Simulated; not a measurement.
# Fe(100) / 5 layers LiH / Fe(100) under bias, part 2 of 3

How much leaks through the barrier in Fe(100) / 5 layers LiH / Fe(100)?

unnamed code; plane-wave DFT, PBE+D3(BJ), PAW files, collinear spin; relaxation of a short slab with its lowest layers held; PAW set soft_1 (the session's first sound run).

So far. Step 2 (Relaxing the junction's middle): The largest force component on a free atom ends at 0.020 eV/Å, under the tolerance of 0.03, after 25 steps.

### Step 3. Under bias

Bulk layers are now laid under and over the relaxed middle, so that the leads repeat exactly. The density is solved on a 7×7 mesh with one point along the slab's normal, since vacuum closes the cell; the transmission takes a finer 18×18 mesh, because tunnelling weighs small parts of the zone. The current is taken at 300 K, and the energy step of 0.036 eV resolves that Fermi function; the density is filled with the wider smearing of 0.1 eV, which the coarser mesh needs. The outer part of each lead acts as a reservoir.

'

This step: plane-wave DFT, PBE, PAW files, collinear spin; density and current solved under bias between two reservoirs (Landauer), middle relaxed in a short slab, bulk layers laid on; PAW set soft_1.

System of this step: Fe(100) / 5 layers LiH / Fe(100). The cell holds 41 atoms: 31 Fe, 5 H and 5 Li. Its edges and angles: a = 2.866 Å, b = 2.866 Å, c = 65.970 Å, α = 90.0°, β = 90.0°, γ = 90.0°. It derives from LiH and Fe. Regions: left lead, 16 atoms (16 Fe); barrier, 10 atoms (5 H and 5 Li); right lead, 15 atoms (15 Fe). Vacuum lies along c.

File input.yaml:

```yaml
crystal:
  lattice:
    - [2.8665, 0.0, 0.0]
    - [0.0, 2.8665, 0.0]
    - [0.0, 0.0, 65.9702915515]
  atoms:
    - { symbol: Fe, position: [0.5, 0.5, 0.1061083684], spin: 3.0 }
    - { symbol: Fe, position: [0.0, 0.0, 0.1278340568], spin: 3.0 }
    - { symbol: Fe, position: [0.5, 0.5, 0.1495597453], spin: 3.0 }
    - { symbol: Fe, position: [0.0, 0.0, 0.1712854337], spin: 3.0 }
    - { symbol: Fe, position: [0.5, 0.5, 0.1930111221], spin: 3.0 }
    - { symbol: Fe, position: [0.0, 0.0, 0.2147368106], spin: 3.0 }
    - { symbol: Fe, position: [0.5, 0.5, 0.236462499], spin: 3.0 }
    - { symbol: Fe, position: [0.0, 0.0, 0.2581881874], spin: 3.0 }
    - { symbol: Fe, position: [0.5, 0.5, 0.2799138759], spin: 3.0 }
    - { symbol: Fe, position: [0.0, 0.0, 0.3016395643], spin: 3.0 }
    - { symbol: Fe, position: [0.5, 0.5, 0.3233652527], spin: 3.0 }
    - { symbol: Fe, position: [0.0, 0.0, 0.3450909412], spin: 3.0 }
    - { symbol: Fe, position: [0.5, 0.5, 0.3668166296], spin: 3.0 }
    - { symbol: Fe, position: [0.0, 0.0, 0.388542318], spin: 3.0 }
    - { symbol: Fe, position: [0.5, 0.5, 0.4112786855], spin: 3.0 }
    - { symbol: Fe, position: [0.0, 0.0, 0.4291852262], spin: 3.0 }
    - { symbol: H, position: [0.0, 0.0, 0.4537357175] }
    - { symbol: Li, position: [0.5, 0.5, 0.4533375365] }
    - { symbol: H, position: [0.5, 0.5, 0.4823068296] }
    - { symbol: Li, position: [0.0, 0.0, 0.4824976205] }
    - { symbol: H, position: [0.0, 0.0, 0.5113668909] }
    - { symbol: Li, position: [0.5, 0.5, 0.5113715912] }
    - { symbol: H, position: [0.5, 0.5, 0.5404294657] }
    - { symbol: Li, position: [0.0, 0.0, 0.5402424655] }
    - { symbol: H, position: [0.0, 0.0, 0.5689935343] }
    - { symbol: Li, position: [0.5, 0.5, 0.569396797] }
    - { symbol: Fe, position: [0.0, 0.0, 0.593546834], spin: 3.0 }
    - { symbol: Fe, position: [0.5, 0.5, 0.611457682], spin: 3.0 }
    - { symbol: Fe, position: [0.0, 0.0, 0.6331833704], spin: 3.0 }
    - { symbol: Fe, position: [0.5, 0.5, 0.6549090588], spin: 3.0 }
    - { symbol: Fe, position: [0.0, 0.0, 0.6766347473], spin: 3.0 }
    - { symbol: Fe, position: [0.5, 0.5, 0.6983604357], spin: 3.0 }
    - { symbol: Fe, position: [0.0, 0.0, 0.7200861241], spin: 3.0 }
    - { symbol: Fe, position: [0.5, 0.5, 0.7418118126], spin: 3.0 }
    - { symbol: Fe, position: [0.0, 0.0, 0.763537501], spin: 3.0 }
    - { symbol: Fe, position: [0.5, 0.5, 0.7852631894], spin: 3.0 }
    - { symbol: Fe, position: [0.0, 0.0, 0.8069888779], spin: 3.0 }
    - { symbol: Fe, position: [0.5, 0.5, 0.8287145663], spin: 3.0 }
    - { symbol: Fe, position: [0.0, 0.0, 0.8504402547], spin: 3.0 }
    - { symbol: Fe, position: [0.5, 0.5, 0.8721659432], spin: 3.0 }
    - { symbol: Fe, position: [0.0, 0.0, 0.8938916316], spin: 3.0 }
magnetization:
  spin_polarized: true
kpoints:
  mp_grid: { grid: [7, 7, 1] }
hamiltonian:
  xc: pbe
  pseudopotentials: { kind: paw, paw: { folder: soft_1 } }
scf:
  occupations: { method: fermi_dirac, width: 0.1 }
  max_iter: 80
output:
  current_voltage:
    leads: [[5, 7], [34, 36]]
    bias: [0.25, 0.5, 1.0]
    kmesh: [18, 18]
    de: 0.036
    electrode_ends: [15, 26]
  write_potential: true
  write_density: true
  volumetric_format: npy
  elf: true
```

Launch:

```
$ dft run input.yaml --threads 4 --pin off --max-ram 15360MiB --backend cpu --events-out ev --progress --plain --runs-dir out
```

Numbers of over 12 decimals in the logs are rounded to 6 here.

The program printed:

```text
[...]
Crystal: 41 atoms, lattice volume = 542.066 Å³
Basis set: ecut = 420 eV, 10593 PW (Γ)
Bands: 366, of which v1, the nominal top of the filled ones, is band 258 counted from 1 (257 counted from 0)
Symmetry: 8 space group operations
[...]
k-points: 10 of 49
[...]
Starting moments: Σ|m| = 93 μB on 31 of 41 sites
[...]
SCF iter   1: F=—  HF=-140001.320007 eV  |F-HF|=—  |Δ(HF+E_count)|=         —  Δρ=9.64e-2 (↑9.64e-2 ↓5.35e-2)  dr2=3.16e2  dr2_m=1.88e1  M=67.877 μB ∫|m|=69.262 μB  β_m=0.30  ethr=3.10e-3  ⟨swp⟩=6.7  Hψ=29186  notcnv=0  defer=500
[...]
SCF iter  19: F=-139998.307482 eV  HF=-139998.307482 eV  |F-HF|=1.32e-8  |Δ(HF+E_count)|=  4.66e-10  Δρ=5.34e-7 (↑4.10e-7 ↓5.34e-7)  dr2=1.23e-8  dr2_m=2.86e-10  M=67.769 μB ∫|m|=71.593 μB  ethr=1.12e-11  ⟨swp⟩=12.5  Hψ=33778  notcnv=0
SCF 1 converged in 19 iterations: F = -139998.307482 eV  dr2 = 1.23e-8
[...]
bias +0 V, iteration  1: dr2 2.82e-1 eV, mean Fermi level 11.6485 eV
bias +0 V, iteration  2: dr2 1.40e-1 eV, mean Fermi level 11.6507 eV
bias +0 V, iteration  3: dr2 2.80e-3 eV, mean Fermi level 11.6474 eV
bias +0 V, iteration  4: dr2 4.98e-4 eV, mean Fermi level 11.6517 eV
bias +0 V, iteration  5: dr2 8.86e-4 eV, mean Fermi level 11.6501 eV
bias +0 V, iteration  6: dr2 7.00e-4 eV, mean Fermi level 11.6510 eV
bias +0 V, iteration  7: dr2 3.38e-4 eV, mean Fermi level 11.6502 eV
bias +0 V, iteration  8: dr2 5.31e-5 eV, mean Fermi level 11.6512 eV
bias +0 V, iteration  9: dr2 1.72e-4 eV, mean Fermi level 11.6510 eV
bias +0 V, iteration 10: dr2 8.25e-5 eV, mean Fermi level 11.6510 eV
bias +0 V, iteration 11: dr2 4.48e-5 eV, mean Fermi level 11.6509 eV
bias +0 V, iteration 12: dr2 5.43e-6 eV, mean Fermi level 11.6511 eV
bias +0 V, iteration 13: dr2 3.36e-7 eV, mean Fermi level 11.6510 eV
bias +0 V, iteration 14: dr2 8.70e-8 eV, mean Fermi level 11.6510 eV
bias +0.25 V, iteration  1: dr2 3.76e2 eV, mean Fermi level 11.6563 eV
bias +0.25 V, iteration  2: dr2 1.18e2 eV, mean Fermi level 11.6486 eV
bias +0.25 V, iteration  3: dr2 8.18e-1 eV, mean Fermi level 11.6462 eV
bias +0.25 V, iteration  4: dr2 3.16e-1 eV, mean Fermi level 11.6543 eV
bias +0.25 V, iteration  5: dr2 5.63e-1 eV, mean Fermi level 11.6388 eV
bias +0.25 V, iteration  6: dr2 1.06e-1 eV, mean Fermi level 11.6491 eV
bias +0.25 V, iteration  7: dr2 1.43e-1 eV, mean Fermi level 11.6427 eV
bias +0.25 V, iteration  8: dr2 1.61e-1 eV, mean Fermi level 11.6474 eV
bias +0.25 V, iteration  9: dr2 2.30e-3 eV, mean Fermi level 11.6474 eV
bias +0.25 V, iteration 10: dr2 1.14e-2 eV, mean Fermi level 11.6487 eV
bias +0.25 V, iteration 11: dr2 7.36e-3 eV, mean Fermi level 11.6485 eV
bias +0.25 V, iteration 12: dr2 1.46e-3 eV, mean Fermi level 11.6486 eV
bias +0.25 V, iteration 13: dr2 4.98e-4 eV, mean Fermi level 11.6480 eV
bias +0.25 V, iteration 14: dr2 8.29e-4 eV, mean Fermi level 11.6488 eV
bias +0.25 V, iteration 15: dr2 3.30e-4 eV, mean Fermi level 11.6482 eV
bias +0.25 V, iteration 16: dr2 7.73e-4 eV, mean Fermi level 11.6487 eV
bias +0.25 V, iteration 17: dr2 4.50e-4 eV, mean Fermi level 11.6481 eV
bias +0.25 V, iteration 18: dr2 1.45e-4 eV, mean Fermi level 11.6481 eV
bias +0.25 V, iteration 19: dr2 1.09e-5 eV, mean Fermi level 11.6482 eV
bias +0.25 V, iteration 20: dr2 5.98e-6 eV, mean Fermi level 11.6482 eV
bias +0.25 V, iteration 21: dr2 2.90e-6 eV, mean Fermi level 11.6482 eV
bias +0.25 V, iteration 22: dr2 9.49e-7 eV, mean Fermi level 11.6482 eV
bias +0.25 V, iteration 23: dr2 2.39e-6 eV, mean Fermi level 11.6482 eV
bias +0.25 V, iteration 24: dr2 1.05e-6 eV, mean Fermi level 11.6482 eV
bias +0.25 V, iteration 25: dr2 5.14e-7 eV, mean Fermi level 11.6482 eV
bias +0.25 V, iteration 26: dr2 5.90e-7 eV, mean Fermi level 11.6482 eV
[...]
bias +0.5 V, iteration  9: dr2 6.45e-7 eV, mean Fermi level 11.6450 eV
bias +0.5 V, iteration 10: dr2 2.87e-8 eV, mean Fermi level 11.6449 eV
bias +1 V, iteration  1: dr2 5.50e-4 eV, mean Fermi level 11.6388 eV
bias +1 V, iteration  2: dr2 1.12e-4 eV, mean Fermi level 11.6374 eV
bias +1 V, iteration  3: dr2 3.00e-5 eV, mean Fermi level 11.6373 eV
bias +1 V, iteration  4: dr2 9.51e-6 eV, mean Fermi level 11.6371 eV
bias +1 V, iteration  5: dr2 1.08e-5 eV, mean Fermi level 11.6371 eV
bias +1 V, iteration  6: dr2 2.17e-6 eV, mean Fermi level 11.6371 eV
bias +1 V, iteration  7: dr2 7.44e-7 eV, mean Fermi level 11.6370 eV
bias +1 V, iteration  8: dr2 1.97e-7 eV, mean Fermi level 11.6370 eV
bias +1 V, iteration  9: dr2 4.67e-7 eV, mean Fermi level 11.6371 eV
bias +1 V, iteration 10: dr2 4.60e-8 eV, mean Fermi level 11.6371 eV
transmission: 451 of 4510 steps passed
transmission: 902 of 4510 steps passed
[...]
transmission: 5060 of 5060 steps passed
[...]
SCF converged after 19 iterations
Magnetization: 67.7694 μB (291.8847 up, 224.1153 down)
Absolute magnetization: 71.6346 μB (∫|ρ↑−ρ↓|, with the PAW one-centre terms)
[...]
Per-site moments (μB) at R_I (Å): [(2.983159, 1.024016), (2.415785, 1.024016), (2.412369, 1.024016), (2.294100, 1.024016), (2.295082, 1.024016), (2.276960, 1.024016), (2.275555, 1.024016), (2.274000, 1.024016), (2.273077, 1.024016), (2.280912, 1.024016), (2.263200, 1.024016), (2.303719, 1.024016), (2.322635, 1.024016), (2.414170, 1.024016), (2.051815, 0.967739), (0.427922, 0.668086), (-0.00616744, 0.668086), (-0.0057 [...]
Free energy (F): -139998.307482 eV
[...]
Internal energy: -139997.241341 eV  (E = F + TS)
E sigma→0 (E₀):  -139997.774411 eV
Entropy (-TS):   -1.066141 eV (-26.003 meV/atom)
Fermi energy:    11.644529 eV
[...]
--- Band table (eV; the first three rows and the last of 20) ---
  k-point 0 ↑: bands = [... 254 lower, 10.5432, 10.5529, 10.5918, 10.6003, 10.6061, 10.6064, 10.6368, 10.6429, ... 104 higher]
  k-point 1 ↑: bands = [... 254 lower, 10.4867, 10.5030, 10.5555, 10.5921, 10.5950, 10.5957, 10.5962, 10.6108, ... 104 higher]
  k-point 2 ↑: bands = [... 254 lower, 10.4959, 10.4968, 10.5079, 10.5093, 10.5185, 10.5427, 10.5438, 10.5998, ... 104 higher]
  k-point 9 ↓: bands = [... 254 lower, 13.3891, 13.4449, 13.4581, 13.4676, 13.4846, 13.5251, 13.5600, 13.5671, ... 104 higher]
--- Current–voltage curve ---
  leads      : [5, 7] from 7.00 to 25.63 and [34, 36] from 40.34 to 58.97 Å, reservoirs outside 18.86 and 47.11
  electrodes : end at 28.31 and 39.16 Å
  density    : 392 bands, filled at a thermal energy of 1.000e-1 eV; current at 300 K
  bias (V)   current (A)   every other point   every other energy   edges, levels   drop (V)   electrons moved   misfit (meV)   iterations
        +0      0.0000e0            0.0000e0             0.0000e0        0.0000e0     +0.000            0.00e0           44.3   14
     +0.25     3.0604e-8           3.5736e-8            2.9443e-8       8.9595e-9     +0.250           1.81e-3           44.5   27
      +0.5     6.7059e-8           6.4123e-8            6.6857e-8       2.5948e-9     +0.500           3.61e-3           44.9   10
        +1     1.5385e-7           1.5146e-7            1.5412e-7       6.7959e-9     +0.999           7.23e-3           45.5   10
  At 0 V the conductance is 1.4582e-7 S, 1.7747e12 S/m².
```

It took 52 min on 4 threads of Intel Xeon Platinum 8375C at 2.90GHz (Ice Lake), shared host; peak memory 7.3 GiB.

Reading the cycles: dr2 is the Hartree energy of the density residual (eV), the measure of convergence; HF is the Harris–Foulkes estimate of the energy, which meets the free energy F at convergence.

This step gave:

* free energy: -139998.3075 eV
* energy at zero smearing: -139997.7744 eV
* Fermi energy: 11.64 eV
* magnetization: 67.77 μB
* absolute magnetization: 71.63 μB
* conductance at 0 V: 1.77e12 S/m²
* conductance at 0 V per cell: 0.001882 G₀
* current at 0.25 V: 3.06e-8 A
* voltage drop at 0.25 V: 0.2498 V
* current at 0.5 V: 6.71e-8 A
* voltage drop at 0.5 V: 0.4995 V
* current at 1 V: 1.54e-7 A
* voltage drop at 1 V: 0.9988 V
* cell area: 8.217 Å²
* I/V at the lowest positive bias, per cell: 0.001580 G₀

Cell area 8.217 Å². Current through one cell against bias:

```tsv
bias (V)	I (nA)	current ampere up (nA)	current_ampere down (nA)
0.000	0	0	0
0.250	30.6	20.4	10.2
0.500	67.1	55.6	11.5
1.000	154	146	7.71
```

Curves for up to five of the biases; the window between the two Fermi levels is ±V/2. Table of transmission per spin, zone mean, spin up by energy, zero at the mean Fermi level; read off at these points:

```tsv
energy (eV)	0 V	0.25 V	0.5 V	1 V
-0.792	-	-	-	3.5e-4
-0.684	-	-	-	3.5e-4
-0.576	-	-	-	4.2e-4
-0.468	-	-	7.0e-4	6.8e-4
-0.324	-	8.8e-4	0.00115	9.0e-4
-0.216	0.00108	9.3e-4	0.00123	0.00123
-0.108	0.00142	0.00140	0.00135	0.00216
0.000	0.00215	0.00183	0.00154	0.00581
0.108	0.00307	0.00286	0.00223	0.00386
0.216	0.00446	0.00402	0.00751	0.00411
0.324	-	0.0119	0.00831	0.00555
0.468	-	-	0.0114	0.00955
0.576	-	-	-	0.0153
0.684	-	-	-	0.0229
0.792	-	-	-	0.0306
```

Curves for up to five of the biases; the window between the two Fermi levels is ±V/2. Table of transmission per spin, zone mean, spin down by energy, zero at the mean Fermi level; read off at these points:

```tsv
energy (eV)	0 V	0.25 V	0.5 V	1 V
-0.792	-	-	-	1.1e-5
-0.720	-	-	-	1.8e-5
-0.648	-	-	-	2.4e-5
-0.540	-	-	1.4e-4	3.3e-5
-0.468	-	-	1.5e-4	6.8e-5
-0.396	-	1.4e-4	1.5e-4	8.9e-5
-0.324	-	2.1e-4	9.1e-5	1.1e-4
-0.252	5.2e-4	2.0e-4	1.6e-4	2.5e-4
-0.144	3.6e-4	3.3e-4	4.7e-4	2.3e-4
-0.072	5.9e-4	6.9e-4	3.6e-4	2.5e-4
0.000	0.00130	0.00159	5.0e-4	3.6e-4
0.072	0.00323	9.8e-4	7.3e-4	1.1e-4
0.144	0.00866	0.00156	6.6e-4	1.4e-4
0.252	0.00427	0.00160	0.00137	1.1e-4
0.324	-	0.00263	1.0e-4	1.4e-4
0.396	-	0.00217	1.0e-4	2.0e-4
0.468	-	-	1.8e-4	4.0e-4
0.540	-	-	2.5e-4	8.1e-4
0.648	-	-	-	0.00217
0.720	-	-	-	0.00976
0.792	-	-	-	0.00552
```

The open channels of the leads at 0 V, zone mean by energy, zero at the Fermi level:

```tsv
energy (eV)	channels left up	channels_left down	channels right up	channels_right down
-0.288	2.19	1.19	2.17	1.18
-0.252	2.20	1.13	2.10	1.12
-0.216	2.17	1.10	2.17	1.10
-0.180	2.20	1.03	2.15	1.03
-0.144	2.18	1.03	2.18	1.03
-0.108	2.10	0.994	2.10	0.994
-0.072	2.07	0.969	2.07	0.969
-0.036	2.04	0.858	2.06	0.858
0.000	1.93	0.883	1.88	0.883
0.036	1.91	0.870	1.86	0.870
0.072	1.76	0.815	1.76	0.815
0.108	1.54	0.796	1.54	0.796
0.144	1.45	0.846	1.44	0.846
0.180	1.23	0.883	1.24	0.883
0.216	1.21	0.907	1.21	0.907
0.252	1.16	0.858	1.13	0.858
0.288	1.10	0.895	1.10	0.895
```

Hartree potential energy less that at 0 V, planar mean against z:

```tsv
z (Å)	0.25 V (eV)	0.5 V (eV)	1 V (eV)
0.0	-0.00297	-0.00605	-0.0133
2.5	0.0567	0.113	0.225
5.0	0.112	0.224	0.447
7.5	0.122	0.244	0.486
10.0	0.122	0.244	0.486
12.5	0.122	0.244	0.486
15.0	0.122	0.244	0.485
17.5	0.122	0.243	0.484
20.0	0.122	0.244	0.485
22.5	0.122	0.244	0.486
25.0	0.122	0.244	0.487
27.5	0.122	0.244	0.487
30.0	0.108	0.216	0.433
32.5	0.0379	0.0788	0.172
35.0	-0.0435	-0.0842	-0.153
37.5	-0.113	-0.226	-0.450
40.0	-0.128	-0.256	-0.514
42.5	-0.128	-0.256	-0.515
45.0	-0.128	-0.256	-0.514
47.5	-0.128	-0.256	-0.514
50.0	-0.128	-0.256	-0.513
52.5	-0.128	-0.256	-0.514
55.0	-0.128	-0.256	-0.513
57.5	-0.128	-0.256	-0.514
60.0	-0.129	-0.258	-0.517
62.5	-0.0858	-0.171	-0.343
65.0	-0.0261	-0.0524	-0.106
```

Spin density in the ca plane at fractional y = 0.000, with atoms of Fe and H and Li within 0.2 Å of it.

Ten even steps from '0' (0.0 e/Å³) to '9' (4.1 e/Å³), each cell a mean:
```
00015720000166200001100000000000000000000000
00001100000011000000000000000000000000000000
00000000000000000000000000000000000000000000
00000000000000000000000000000000000000000000
00000000000000000000000000000000000000000000
00000000000000000000000000000000000000000000
00003410000133100000100000000000000000000000
00028930000299300001200000000000000000000000
```
Columns run along c (16.0 Å, from fractional 0.32 to 0.56 of the cell), rows up along a (2.9 Å). Atoms in or near the plane, at fractional coordinates: Fe at (0.35, 0.00), Fe at (0.39, 0.00), Fe at (0.43, 0.00), H at (0.45, 0.00), Li at (0.48, 0.00), H at (0.51, 0.00), Li at (0.54, 0.00).

Valence density in the ca plane at fractional y = 0.000, with atoms of Fe and H and Li within 0.2 Å of it. It is the smooth field of the valence electrons, not physical close to the nuclei.

Ten steps, logarithmic in the rise over the least value, from '0' (0 e/Å³) to '9' (26 e/Å³), each cell a mean:
```
21036510123101563002322698621258962112689621
10001100011000110001111355311135531111355311
00000000000000000000000122111111211111111111
00000000000000000000000011111111111111111111
00000000000000000000000111111111111111111111
00000000000000000000111233211123321111233211
10014300122100341001222577411147752111477521
21047610133101674012432799621269973112699721
```
Columns run along c (16.0 Å, from fractional 0.46 to 0.70 of the cell), rows up along a (2.9 Å). Atoms in or near the plane, at fractional coordinates: Li at (0.48, 0.00), H at (0.51, 0.00), Li at (0.54, 0.00), H at (0.57, 0.00), Fe at (0.59, 0.00), Fe at (0.63, 0.00), Fe at (0.68, 0.00).

ELF in the ca plane at fractional y = 0.000, with atoms of Fe and H and Li within 0.2 Å of it. It is the smooth field of the valence electrons, not physical close to the nuclei.

Values in units of 1e-1, 5 rows by 16 columns, each cell a mean:
```
 6.8  3.8  3.3  9.9  5.5  4.3  4.0  9.1  3.6  4.1  2.5  5.1  2.7  2.6  5.4  2.5
 3.1  0.5  1.2  6.3  2.7  0.5  1.7  5.0  2.3  2.4  3.4  1.9  2.9  3.3  1.9  3.1
 1.2  1.1  0.9  1.8  1.0  1.1  1.0  2.3  3.4  3.5  3.5  2.9  3.5  3.6  2.9  3.6
 4.6  0.5  1.7  8.6  3.9  0.4  2.5  6.9  2.3  2.4  3.2  2.3  2.6  3.0  2.3  2.8
 7.1  5.8  4.0 10.0  5.7  6.8  4.4  9.5  4.2  5.0  2.3  6.5  2.9  2.5  6.9  2.6
```
Columns run along c (16.0 Å, from fractional 0.46 to 0.70 of the cell), rows up along a (2.9 Å). Atoms in or near the plane, at fractional coordinates: Li at (0.48, 0.00), H at (0.51, 0.00), Li at (0.54, 0.00), H at (0.57, 0.00), Fe at (0.59, 0.00), Fe at (0.63, 0.00), Fe at (0.68, 0.00).

The biased cycles converged, and the potential of a lead differs from one period to the next by at most 46 meV, within some hundredths of an eV as wanted.

By hand: at 1 V the transmission averages 0.00192 per spin between −V/2 and V/2, so I ≈ G0 T V = 7.748×10⁻⁵ S × 0.00192 × 1 V = 1.5e-7 A, against 1.5e-7 A from the program's sum.

### Step 4. Slope of the curve

t

This step: plane-wave DFT, PBE, PAW files, collinear spin; density and current solved under bias between two reservoirs (Landauer), differences of the sweep; PAW set soft_1.

dI/dV by differences against bias:

```tsv
bias (V)	dI/dV by differences (G0 a cell)
0.125	0.00158
0.375	0.00188
0.750	0.00224
```

[end of part 2 of 3]

[Logs are printed without paths, hosts, clocks, repeated set-up lines and the standing remarks that a program may print on its own settings, such as how far it seeks lower states.]

[Hosts, paths, dates, database ids (printed as entryN), source tags and the programs' standing remarks are cut or masked in the printed files.]
